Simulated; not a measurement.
# Simulated STM of puckered PAs, 2 layers, AB, part 2 of 3

What would an STM show on puckered PAs, 2 layers, AB at several biases?

Plane-wave DFT, r2SCAN-D4, built-in PAW (the session's first sound run).

So far. Step 2 (Relaxation): The lattice constant a goes from 4.690 to 4.615 Å.

**3. Images and spectra**

This step: plane-wave DFT, r2SCAN-D4, built-in PAW; Tersoff-Hamann images.

In the Tersoff-Hamann model the current follows the density of the states between the Fermi level and the bias, at the tip's place. That density is a faint tail, so the mesh is dense, empty bands are added and converged tightly, and narrow windows give the spectrum.

The cell differs from the one that the last finished run ended in (c 46.820 → 24.784 Å).

The input, input.yaml:

```yaml
crystal:
  lattice:
    - [4.6149980696, 0.0, 0.0]
    - [0.0, 3.4714015119, 0.0]
    - [0.0, 0.0, 24.7840937337]
  atoms:
    - { symbol: P, position: [0.079264736, 0.0, 0.3463618844] }
    - { symbol: As, position: [0.4204159779, 0.5, 0.342961905] }
    - { symbol: As, position: [0.9212182516, 0.0, 0.4370683734] }
    - { symbol: P, position: [0.5791010345, 0.5, 0.4336438699] }
    - { symbol: P, position: [0.0791010345, 0.5, 0.5663561301] }
    - { symbol: As, position: [0.4212182516, 0.0, 0.5629316266] }
    - { symbol: As, position: [0.9204159779, 0.5, 0.657038095] }
    - { symbol: P, position: [0.579264736, 0.0, 0.6536381156] }
kpoints:
  mp_grid: { grid: [14, 18, 1] }
hamiltonian:
  xc: r2scan
  dispersion: d4
scf:
  occupations: { method: fermi_dirac, width: 0.05 }
  convergence: { dr2_threshold: 1.0e-09 }
  n_extra_bands: 15
efield:
  axis: 3
  dipole_correction: true
  ramp_position: 0.97
  ramp_width: 0.06
output:
  band_densities:
    - { e_range: [-1.2, 0] }
    - { e_range: [-2.0, 0] }
    - { e_range: [-2.8, 0] }
    - { e_range: [0, 1.2] }
    - { e_range: [0, 2.0] }
    - { e_range: [0, 2.8] }
    - { e_range: [-3.0, -2.8] }
    - { e_range: [-2.8, -2.6] }
    - { e_range: [-2.6, -2.4] }
    - { e_range: [-2.4, -2.2] }
    - { e_range: [-2.2, -2.0] }
    - { e_range: [-2.0, -1.8] }
    - { e_range: [-1.8, -1.6] }
    - { e_range: [-1.6, -1.4] }
    - { e_range: [-1.4, -1.2] }
    - { e_range: [-1.2, -1.0] }
    - { e_range: [-1.0, -0.8] }
    - { e_range: [-0.8, -0.6] }
    - { e_range: [-0.6, -0.4] }
    - { e_range: [-0.4, -0.2] }
    - { e_range: [-0.2, 0.0] }
    - { e_range: [0.0, 0.2] }
    - { e_range: [0.2, 0.4] }
    - { e_range: [0.4, 0.6] }
    - { e_range: [0.6, 0.8] }
    - { e_range: [0.8, 1.0] }
    - { e_range: [1.0, 1.2] }
    - { e_range: [1.2, 1.4] }
    - { e_range: [1.4, 1.6] }
    - { e_range: [1.6, 1.8] }
    - { e_range: [1.8, 2.0] }
    - { e_range: [2.0, 2.2] }
    - { e_range: [2.2, 2.4] }
    - { e_range: [2.4, 2.6] }
    - { e_range: [2.6, 2.8] }
    - { e_range: [2.8, 3.0] }
  band_residual_tolerance: 0.0001
  dos: { projected: true, e_range: [-5, 4] }
  write_potential: true
  write_density: true
  volumetric_format: npy
```

Started as:

```console
dft run input.yaml --threads 4 --pin off --max-ram 6144MiB --backend cpu --events-out ev --progress --plain --runs-dir out
```

Numbers of over 12 decimals in the logs are rounded to 6 here.

What it wrote:

```text
[...]
Crystal: 8 atoms, lattice volume = 397.054 Å³
Basis set: ecut = 500 eV, 10143 PW (Γ), exchange–correlation on 144×108×768 points (64 copies of the dense FFT grid, shifted against one another)
Bands: 55, of which v1, the nominal top of the filled ones, is band 40 counted from 1 (39 counted from 0)
Symmetry: 2 space group operations
k-points: 80 of 252 (time reversal used)
[...]
SCF iter   1: F=—  HF=-22495.338127 eV  |F-HF|=—  |Δ(HF+E_count)|=         —  Δρ=3.77e-3  dr2=1.41e-1  dr2_τ=3.09e-2  ethr=1.77e-3  p=0.000 e·Å  D=3.76e-14 V/Å  ΔV_dip=-0.00 eV  dr2_dipole=1.11e-7  V_vac-E_F(+/−)=4.16/4.16 eV  ⟨swp⟩=9.2  Hψ=22229  notcnv=0  defer=83
efield: sawtooth ramp at fractional position 0.9700 (set: `efield.ramp_position`, or a place that a band, a saddle search or an elastic batch's reference lends), width 0.0600; the density the first Hamiltonian is built on has a dipole p = 0.000 e·Å; the dipole correction subtracts the counter field D = 3.76e-14 V/Å, which shifts the + side's vacuum level by -0.00 eV against the − side's; the planar-averaged density in the ramp window peaks in size at 4.5e-6 e/Å³
[...]
SCF iter   2: F=—  HF=-22495.359734 eV  |F-HF|=—  |Δ(HF+E_count)|=   2.16e-2  Δρ=1.74e-3  dr2=4.38e-2  dr2_τ=8.56e-4  ethr=1.77e-4  p=0.000 e·Å  D=6.98e-5 V/Å  ΔV_dip=-0.00 eV  dr2_dipole=5.89e-7  V_vac-E_F(+/−)=4.41/4.41 eV  ⟨swp⟩=4.0  Hψ=9754  notcnv=0  defer=545
[...]
SCF iter  12: F=-22495.357217 eV  HF=-22495.357217 eV  |F-HF|=8.73e-11  |Δ(HF+E_count)|=  2.62e-10  Δρ=6.91e-8  dr2=1.16e-10  dr2_τ=7.66e-13  ethr=1.00e-12  p=-0.000 e·Å  D=-9.40e-9 V/Å  ΔV_dip=0.00 eV  dr2_dipole=4.61e-14  V_vac-E_F(+/−)=4.38/4.38 eV  ⟨swp⟩=6.0  Hψ=12482  notcnv=0
SCF 1 converged in 12 iterations: F = -22495.357217 eV  dr2 = 1.16e-10
[...]
NSCF: frozen V_eff on 3 k-points
efield: sawtooth ramp at fractional position 0.9700 (kept from the solve that this one continues, or follows in the run), width 0.0600; the density the first Hamiltonian is built on has a dipole p = -0.000 e·Å; the dipole correction subtracts the counter field D = -9.40e-9 V/Å, which shifts the + side's vacuum level by +0.00 eV against the − side's; the planar-averaged density in the ramp window peaks in size at 3.9e-8 e/Å³
[...]
SCF converged after 12 iterations
an eigenvalue changed by more than its tolerance at an iteration that met the thresholds in force, so the SCF went on 1 time: the last check found none over its tolerance
Free energy (F): -22495.357217 eV
[...]
Internal energy: -22495.357188 eV  (E = F + TS)
E sigma→0 (E₀):  -22495.357202 eV
Entropy (-TS):   -0.000029 eV (-0.004 meV/atom)
Fermi energy:    1.166995 eV
Dipole field:    D = 0.000000 V/Å  (p = 0.000000 e·Å, saw-weighted, corrected)
Work function:   Φ+ = 4.3803 eV   Φ− = 4.3803 eV
Levels:          The Fermi level and band energies are counted from a zero that moves with the ramp; work functions are not
[...]
--- Band table (eV; the first three rows and the last of 80) ---
  k-point 0: bands = [... 36 lower, -0.9543, -0.9212, 0.1370, 0.8539, 1.4837, 2.0753, 2.5614, 2.7071, ... 11 higher]
  k-point 1: bands = [... 36 lower, -1.1452, -0.9371, 0.1416, 0.8254, 1.5138, 2.1039, 2.8582, 2.9966, ... 11 higher]
  k-point 2: bands = [... 36 lower, -1.3270, -0.8915, 0.1276, 0.7245, 1.6027, 2.1781, 3.3145, 3.4459, ... 11 higher]
  k-point 79: bands = [... 36 lower, -0.8858, -0.8858, -0.8683, -0.8683, 3.3275, 3.3275, 3.3313, 3.3313, ... 11 higher]
--- Band densities, each state counted as filled ---
  window                                       electrons  max residual (eV)  cut levels
  e_range: [-1.2, 0]                            0.857143             2.7e-6           0
  e_range: [-2, 0]                              4.571429             2.7e-6           0
  e_range: [-2.8, 0]                            8.539683             2.7e-6           0
  e_range: [0, 1.2]                             2.095238             2.4e-5           0
  e_range: [0, 2]                               5.952381             2.7e-5           0
  e_range: [0, 2.8]                            11.968254             3.6e-5           0
  e_range: [-3, -2.8]                           0.714286             1.8e-6           0
  e_range: [-2.8, -2.6]                         0.761905             2.0e-6           0
  e_range: [-2.6, -2.4]                         0.865079             2.0e-6           0
  e_range: [-2.4, -2.2]                         1.166667             2.2e-6           0
  e_range: [-2.2, -2]                           1.174603             2.6e-6           0
  e_range: [-2, -1.8]                           1.301587             2.4e-6           0
  e_range: [-1.8, -1.6]                         1.253968             2.1e-6           0
  e_range: [-1.6, -1.4]                         0.539683             2.2e-6           0
  e_range: [-1.4, -1.2]                         0.619048             1.9e-6           0
  e_range: [-1.2, -1]                           0.373016             1.9e-6           0
  e_range: [-1, -0.8]                           0.301587             1.8e-6           0
  e_range: [-0.8, -0.6]                         0.095238             2.7e-6           0
  e_range: [-0.6, -0.4]                         0.063492             2.7e-6           0
  e_range: [-0.4, -0.2]                         0.023810             2.5e-6           0
  e_range: [-0.2, 0]                            0.000000                  -           0
  e_range: [0, 0.2]                             0.000000                  -           0
  e_range: [0.2, 0.4]                           0.023810             7.1e-6           0
  e_range: [0.4, 0.6]                           0.158730             1.6e-5           0
  e_range: [0.6, 0.8]                           0.468254             2.4e-5           0
  e_range: [0.8, 1]                             0.642857             2.1e-5           0
  e_range: [1, 1.2]                             0.801587             2.4e-5           0
  e_range: [1.2, 1.4]                           0.674603             2.4e-5           0
  e_range: [1.4, 1.6]                           1.055556             2.7e-5           0
  e_range: [1.6, 1.8]                           0.952381             1.8e-5           0
  e_range: [1.8, 2]                             1.174603             1.9e-5           0
  e_range: [2, 2.2]                             1.460317             2.4e-5           0
  e_range: [2.2, 2.4]                           1.539683             2.7e-5           0
  e_range: [2.4, 2.6]                           1.539683             3.6e-5           0
  e_range: [2.6, 2.8]                           1.476190             3.0e-5           0
  e_range: [2.8, 3]                             1.095238             2.4e-5           0
```

Run time: 2.9 min. Hardware: 4 threads of Arm Neoverse V1, shared host; peak memory 3.1 GiB; 11 min of CPU time.

Numbers from this step:

```yaml
dipole_along_the_normal: 4.29e-7 e·Å
decay_constant_at_minus_1p2_v: 1.298 Å⁻¹
decay_constant_at_minus_2_v: 1.386 Å⁻¹
decay_constant_at_minus_2p8_v: 1.419 Å⁻¹
decay_constant_at_plus_1p2_v: 1.006 Å⁻¹
decay_constant_at_plus_2_v: 0.9854 Å⁻¹
decay_constant_at_plus_2p8_v: 0.9609 Å⁻¹
```

Tip height over the top atom over a1 and a2. Constant current at the density 1.030e-04 e/Å^3, sample bias +1.2 V.

Values in Å, 12 rows by 16 columns, each cell a mean:
```
3.50 3.44 3.39 3.35 3.33 3.34 3.37 3.42 3.49 3.54 3.58 3.60 3.61 3.61 3.58 3.55
3.50 3.44 3.39 3.35 3.33 3.34 3.37 3.42 3.49 3.54 3.58 3.60 3.61 3.61 3.59 3.55
3.50 3.45 3.39 3.35 3.33 3.34 3.37 3.42 3.48 3.54 3.58 3.60 3.62 3.61 3.59 3.55
3.50 3.45 3.40 3.35 3.34 3.34 3.37 3.42 3.48 3.54 3.58 3.60 3.62 3.61 3.59 3.56
3.51 3.45 3.40 3.36 3.34 3.34 3.37 3.42 3.48 3.54 3.58 3.61 3.62 3.61 3.59 3.56
3.51 3.45 3.40 3.36 3.34 3.34 3.37 3.42 3.48 3.54 3.58 3.61 3.62 3.62 3.60 3.56
3.51 3.45 3.40 3.36 3.34 3.34 3.37 3.42 3.48 3.54 3.58 3.61 3.62 3.62 3.60 3.56
3.51 3.45 3.40 3.36 3.34 3.34 3.37 3.42 3.48 3.54 3.58 3.61 3.62 3.61 3.59 3.56
3.50 3.45 3.40 3.35 3.34 3.34 3.37 3.42 3.48 3.54 3.58 3.60 3.62 3.61 3.59 3.56
3.50 3.45 3.39 3.35 3.33 3.34 3.37 3.42 3.48 3.54 3.58 3.60 3.61 3.61 3.59 3.55
3.50 3.44 3.39 3.35 3.33 3.34 3.37 3.42 3.49 3.54 3.58 3.60 3.61 3.61 3.59 3.55
3.50 3.44 3.39 3.35 3.33 3.34 3.37 3.42 3.49 3.54 3.58 3.60 3.61 3.61 3.58 3.55
```
Columns: a1 from 0 to 0.944; rows upwards: a2 from 0 to 0.963.

Tip height over the top atom over a1 and a2. Constant current at the density 2.356e-04 e/Å^3, sample bias +2 V.

Values in Å, 12 rows by 16 columns, each cell a mean:
```
3.51 3.46 3.41 3.37 3.35 3.35 3.37 3.41 3.47 3.52 3.56 3.59 3.60 3.60 3.58 3.55
3.51 3.46 3.41 3.37 3.35 3.35 3.37 3.42 3.47 3.52 3.56 3.59 3.60 3.60 3.58 3.55
3.51 3.47 3.42 3.38 3.36 3.35 3.38 3.42 3.47 3.52 3.56 3.59 3.60 3.60 3.59 3.56
3.52 3.47 3.42 3.38 3.36 3.36 3.38 3.42 3.47 3.52 3.56 3.59 3.61 3.61 3.59 3.57
3.53 3.48 3.43 3.39 3.36 3.36 3.38 3.42 3.47 3.52 3.56 3.59 3.61 3.61 3.60 3.57
3.53 3.48 3.43 3.39 3.37 3.36 3.38 3.42 3.47 3.52 3.56 3.59 3.61 3.61 3.60 3.57
3.53 3.48 3.43 3.39 3.37 3.36 3.38 3.42 3.47 3.52 3.56 3.59 3.61 3.61 3.60 3.57
3.52 3.48 3.43 3.39 3.36 3.36 3.38 3.42 3.47 3.52 3.56 3.59 3.61 3.61 3.60 3.57
3.52 3.47 3.42 3.38 3.36 3.36 3.38 3.42 3.47 3.52 3.56 3.59 3.61 3.61 3.59 3.56
3.51 3.46 3.42 3.38 3.35 3.35 3.38 3.42 3.47 3.52 3.56 3.59 3.60 3.60 3.59 3.56
3.51 3.46 3.41 3.37 3.35 3.35 3.37 3.42 3.47 3.52 3.56 3.59 3.60 3.60 3.58 3.55
3.51 3.46 3.41 3.37 3.35 3.35 3.37 3.41 3.47 3.52 3.56 3.59 3.60 3.60 3.58 3.55
```
Columns: a1 from 0 to 0.944; rows upwards: a2 from 0 to 0.963.

Tip height over the top atom over a1 and a2. Constant current at the density 4.635e-05 e/Å^3, sample bias -2.8 V.

Ten even steps from '0' (3.26 Å) to '9' (3.67 Å):
```
321012356778776654
421112356777777655
432112346777777665
542111345677777766
643211245667777776
654211234566777777
765321124556777887
765421123456678888
876421112345678898
876421012345678999
986531001235678999
987531001234678999
987531000234678999
987531000234678999
987531001234678999
986531001235678999
876421012345678999
876421112345678898
765421123456678888
765321124556777887
654211234566777777
643211245667777776
542111345677777766
432112346777777665
421112356777777655
321012356778776654
321002356778776654
```
Columns: a1 from 0 to 0.944; rows upwards: a2 from 0 to 0.963.

Tip height over the top atom over a1 and a2. Constant current at the density 2.797e-05 e/Å^3, sample bias -2 V.

Values in Å, 12 rows by 16 columns, each cell a mean:
```
3.44 3.37 3.30 3.26 3.28 3.35 3.44 3.51 3.57 3.59 3.60 3.59 3.57 3.55 3.52 3.49
3.48 3.42 3.34 3.28 3.28 3.33 3.41 3.48 3.54 3.57 3.58 3.58 3.58 3.57 3.55 3.53
3.54 3.48 3.40 3.32 3.28 3.30 3.37 3.44 3.50 3.53 3.56 3.57 3.59 3.59 3.60 3.58
3.60 3.54 3.46 3.36 3.29 3.27 3.31 3.37 3.44 3.49 3.53 3.56 3.60 3.62 3.63 3.63
3.64 3.58 3.50 3.40 3.30 3.24 3.25 3.31 3.38 3.45 3.50 3.56 3.61 3.64 3.66 3.66
3.65 3.60 3.52 3.41 3.30 3.22 3.22 3.27 3.35 3.43 3.49 3.56 3.61 3.65 3.68 3.68
3.65 3.59 3.51 3.41 3.30 3.23 3.23 3.28 3.36 3.43 3.50 3.56 3.61 3.65 3.67 3.68
3.62 3.57 3.48 3.38 3.29 3.25 3.27 3.33 3.41 3.46 3.51 3.56 3.60 3.64 3.65 3.65
3.57 3.52 3.43 3.35 3.28 3.28 3.33 3.40 3.47 3.51 3.54 3.57 3.59 3.61 3.62 3.61
3.52 3.45 3.38 3.30 3.28 3.32 3.39 3.46 3.52 3.55 3.57 3.58 3.58 3.58 3.58 3.56
3.46 3.39 3.32 3.27 3.28 3.34 3.43 3.50 3.55 3.58 3.59 3.59 3.57 3.56 3.54 3.51
3.42 3.36 3.29 3.25 3.28 3.36 3.44 3.52 3.57 3.60 3.60 3.59 3.57 3.55 3.52 3.48
```
Columns: a1 from 0 to 0.944; rows upwards: a2 from 0 to 0.963.

Density over a1 and a2. Constant height 3.5 Å over the top atom, sample bias +1.2 V.

Values in units of 1e-4 e/Å³, 12 rows by 16 columns, each cell a mean:
```
1.0 0.9 0.8 0.8 0.8 0.8 0.8 0.9 1.0 1.1 1.2 1.3 1.3 1.3 1.2 1.1
1.0 0.9 0.8 0.8 0.8 0.8 0.8 0.9 1.0 1.1 1.2 1.3 1.3 1.3 1.2 1.1
1.0 0.9 0.8 0.8 0.8 0.8 0.8 0.9 1.0 1.1 1.2 1.3 1.3 1.3 1.2 1.2
1.0 0.9 0.8 0.8 0.8 0.8 0.8 0.9 1.0 1.1 1.2 1.3 1.3 1.3 1.3 1.2
1.0 0.9 0.9 0.8 0.8 0.8 0.8 0.9 1.0 1.1 1.2 1.3 1.3 1.3 1.3 1.2
1.0 0.9 0.9 0.8 0.8 0.8 0.8 0.9 1.0 1.1 1.2 1.3 1.3 1.3 1.3 1.2
1.0 0.9 0.9 0.8 0.8 0.8 0.8 0.9 1.0 1.1 1.2 1.3 1.3 1.3 1.3 1.2
1.0 0.9 0.9 0.8 0.8 0.8 0.8 0.9 1.0 1.1 1.2 1.3 1.3 1.3 1.3 1.2
1.0 0.9 0.8 0.8 0.8 0.8 0.8 0.9 1.0 1.1 1.2 1.3 1.3 1.3 1.2 1.2
1.0 0.9 0.8 0.8 0.8 0.8 0.8 0.9 1.0 1.1 1.2 1.3 1.3 1.3 1.2 1.1
1.0 0.9 0.8 0.8 0.8 0.8 0.8 0.9 1.0 1.1 1.2 1.3 1.3 1.3 1.2 1.1
1.0 0.9 0.8 0.8 0.8 0.8 0.8 0.9 1.0 1.1 1.2 1.3 1.3 1.3 1.2 1.1
```
Columns: a1 from 0 to 0.944; rows upwards: a2 from 0 to 0.963.

The local density of states 4 A over the top atom by energy, zero at the Fermi level of the run, which the smearing sets inside the gap; values in e/(Å³ eV):

| energy (eV) | mean over the cell | over P (atom 8) | over As (atom 7) |
| --- | --- | --- | --- |
| -2.90 | 1.7e-6 | 1.6e-6 | 2.2e-6 |
| -2.70 | 2.6e-6 | 2.9e-6 | 3.9e-6 |
| -2.50 | 3.5e-6 | 3.9e-6 | 4.6e-6 |
| -2.30 | 6.8e-6 | 8.8e-6 | 1.0e-5 |
| -2.10 | 8.0e-6 | 9.5e-6 | 1.2e-5 |
| -1.90 | 1.0e-5 | 1.2e-5 | 1.4e-5 |
| -1.70 | 8.0e-6 | 1.1e-5 | 1.4e-5 |
| -1.50 | 4.0e-6 | 5.1e-6 | 5.3e-6 |
| -1.30 | 4.4e-6 | 5.6e-6 | 7.4e-6 |
| -1.10 | 2.8e-6 | 3.6e-6 | 4.6e-6 |
| -0.90 | 3.4e-6 | 4.1e-6 | 5.6e-6 |
| -0.70 | 7.5e-7 | 6.4e-7 | 1.7e-6 |
| -0.50 | 1.0e-6 | 8.4e-7 | 2.0e-6 |
| -0.30 | 2.0e-7 | 1.9e-9 | 5.8e-7 |
| -0.10 | 0 | 0 | 0 |
| 0.10 | 0 | 0 | 0 |
| 0.30 | 5.8e-6 | 6.6e-6 | 6.5e-6 |
| 0.50 | 2.8e-5 | 3.1e-5 | 3.1e-5 |
| 0.70 | 3.5e-5 | 3.8e-5 | 3.9e-5 |
| 0.90 | 4.0e-5 | 4.3e-5 | 4.6e-5 |
| 1.10 | 8.0e-5 | 8.5e-5 | 8.9e-5 |
| 1.30 | 4.7e-5 | 4.7e-5 | 5.2e-5 |
| 1.50 | 8.3e-5 | 8.5e-5 | 9.5e-5 |
| 1.70 | 5.4e-5 | 5.5e-5 | 6.3e-5 |
| 1.90 | 6.8e-5 | 7.0e-5 | 8.1e-5 |
| 2.10 | 8.7e-5 | 9.0e-5 | 1.1e-4 |
| 2.30 | 1.0e-4 | 1.1e-4 | 1.3e-4 |
| 2.50 | 1.2e-4 | 1.3e-4 | 1.6e-4 |
| 2.70 | 1.1e-4 | 1.2e-4 | 1.4e-4 |
| 2.90 | 6.6e-5 | 6.7e-5 | 8.9e-5 |

States from 0 to 2.8 eV. Planar mean of the window's density against height over the top atom:

| height over the top atom (Å) | planar mean of the window's density (e/Å³) |
| --- | --- |
| 1.50 | 0.0189 |
| 1.75 | 0.0121 |
| 2.00 | 0.00770 |
| 2.25 | 0.00484 |
| 2.50 | 0.00304 |
| 2.75 | 0.00190 |
| 3.00 | 0.00118 |
| 3.25 | 7.3e-4 |
| 3.50 | 4.5e-4 |
| 3.75 | 2.8e-4 |
| 4.00 | 1.7e-4 |
| 4.25 | 1.1e-4 |
| 4.50 | 6.6e-5 |
| 4.75 | 4.1e-5 |
| 5.00 | 2.5e-5 |
| 5.25 | 1.6e-5 |
| 5.50 | 9.8e-6 |
| 5.75 | 6.1e-6 |
| 6.00 | 3.8e-6 |
| 6.25 | 2.4e-6 |
| 6.50 | 1.5e-6 |
| 6.75 | 9.4e-7 |
| 7.00 | 5.8e-7 |

Projected DOS per atom over height of the atomic layer and energy from the Fermi level. Layers: AsP AsP AsP AsP from below.

Ten even steps from '_' (0.00 states/eV) to '@' (0.82 states/eV), each cell a mean:
```
********
########
########
@@@@@@@@
@@@@@@@@
########
++++++++
========
__....__
________
________
________
--------
++++++++
@@@@@@@@
%%####%%
++++++++
++++++++
%%%%%%%%
########
++++++++
++++++++
```
Columns: height of the atomic layer (Å) from 8.54 to 16.2 (not evenly spaced); rows upwards: energy from the Fermi level (eV) from -4.97 to 3.92.

Band density in the ca plane at fractional y = 0.000, with atoms of P and As within 0.2 Å of it.

Values in units of 1e-2 Å⁻³, 7 rows by 16 columns, each cell a mean:
```
 0.0  0.0  0.0  0.0  0.0  0.0  0.2  1.7  1.9  1.3 -0.1  1.6  0.1  0.0  0.1  0.3
 0.0  0.0  0.0  0.0  0.0  0.0  0.0  0.3  0.4  0.5  0.7  0.5  0.1  0.2  0.3  1.1
 0.0  0.0  0.0  0.0  0.0  0.0  0.0  0.0  0.0  0.1  0.2  0.1  0.7  1.6  1.1  1.2
 0.0  0.0  0.0  0.0  0.0  0.0  0.0  0.1  0.1  0.0  0.1  0.1  1.4  0.8  1.5  1.9
 0.0  0.0  0.0  0.0  0.0  0.0  0.0  0.2  0.6  0.2  0.1  0.1  0.9  0.6  0.8  0.9
 0.0  0.0  0.0  0.0  0.0  0.0  0.1  0.9  1.3  0.8  0.7  0.4  0.2  0.4  0.4  0.1
 0.0  0.0  0.0  0.0  0.0  0.0  0.3  2.3  1.2  1.7  1.5  1.6  0.1  0.1  0.1  0.0
```
Columns run along c (16.0 Å, from fractional 0.02 to 0.67 of the cell), rows up along a (4.6 Å). Atoms in or near the plane, at fractional coordinates: P at (0.35, 0.08), As at (0.44, 0.92), As at (0.56, 0.42), P at (0.65, 0.58).

Band density in the ca plane at fractional y = 0.000, with atoms of P and As within 0.2 Å of it.

Values in Å⁻³, 7 rows by 16 columns, each cell a mean:
```
0.00 0.00 0.00 0.00 0.00 0.00 0.01 0.09 0.07 0.05 0.00 0.09 0.01 0.00 0.00 0.01
0.00 0.00 0.00 0.00 0.00 0.00 0.00 0.02 0.02 0.03 0.03 0.03 0.01 0.01 0.02 0.05
0.00 0.00 0.00 0.00 0.00 0.00 0.00 0.00 0.00 0.01 0.01 0.00 0.04 0.07 0.05 0.06
0.00 0.00 0.00 0.00 0.00 0.00 0.00 0.00 0.01 0.00 0.00 0.00 0.08 0.04 0.06 0.06
0.00 0.00 0.00 0.00 0.00 0.00 0.00 0.01 0.03 0.01 0.00 0.01 0.05 0.03 0.04 0.03
0.00 0.00 0.00 0.00 0.00 0.00 0.01 0.05 0.06 0.04 0.03 0.02 0.01 0.02 0.02 0.01
0.00 0.00 0.00 0.00 0.00 0.00 0.02 0.14 0.05 0.06 0.07 0.09 0.01 0.01 0.01 0.00
```
Columns run along c (16.0 Å, from fractional 0.02 to 0.67 of the cell), rows up along a (4.6 Å). Atoms in or near the plane, at fractional coordinates: P at (0.35, 0.08), As at (0.44, 0.92), As at (0.56, 0.42), P at (0.65, 0.58).

Band density in the ca plane at fractional y = 0.000, with atoms of P and As within 0.2 Å of it.

Values in Å⁻³, 7 rows by 16 columns, each cell a mean:
```
0.00 0.00 0.00 0.00 0.00 0.00 0.02 0.17 0.13 0.08 0.00 0.13 0.01 0.01 0.01 0.03
0.00 0.00 0.00 0.00 0.00 0.00 0.01 0.03 0.03 0.05 0.05 0.04 0.02 0.02 0.03 0.10
0.00 0.00 0.00 0.00 0.00 0.00 0.00 0.01 0.01 0.02 0.02 0.01 0.06 0.12 0.07 0.10
0.00 0.00 0.00 0.00 0.00 0.00 0.00 0.01 0.01 0.01 0.01 0.01 0.12 0.06 0.08 0.11
0.00 0.00 0.00 0.00 0.00 0.00 0.00 0.01 0.06 0.02 0.01 0.01 0.07 0.05 0.07 0.06
0.00 0.00 0.00 0.00 0.00 0.00 0.01 0.08 0.10 0.06 0.05 0.04 0.02 0.03 0.04 0.01
0.00 0.00 0.00 0.00 0.00 0.00 0.03 0.23 0.08 0.09 0.11 0.13 0.01 0.01 0.01 0.01
```
Columns run along c (16.0 Å, from fractional 0.02 to 0.67 of the cell), rows up along a (4.6 Å). Atoms in or near the plane, at fractional coordinates: P at (0.35, 0.08), As at (0.44, 0.92), As at (0.56, 0.42), P at (0.65, 0.58).

Over the biases and setpoints the corrugation runs from 0.27 to 0.82 Å.

[end of part 2 of 3]

[Logs are printed without paths, hosts, clocks, repeated set-up lines and the standing remarks that a program may print on its own settings, such as how far it seeks lower states.]

[Hosts, paths, dates, database ids (printed as entryN), source tags and the programs' standing remarks are cut or masked in the printed files.]
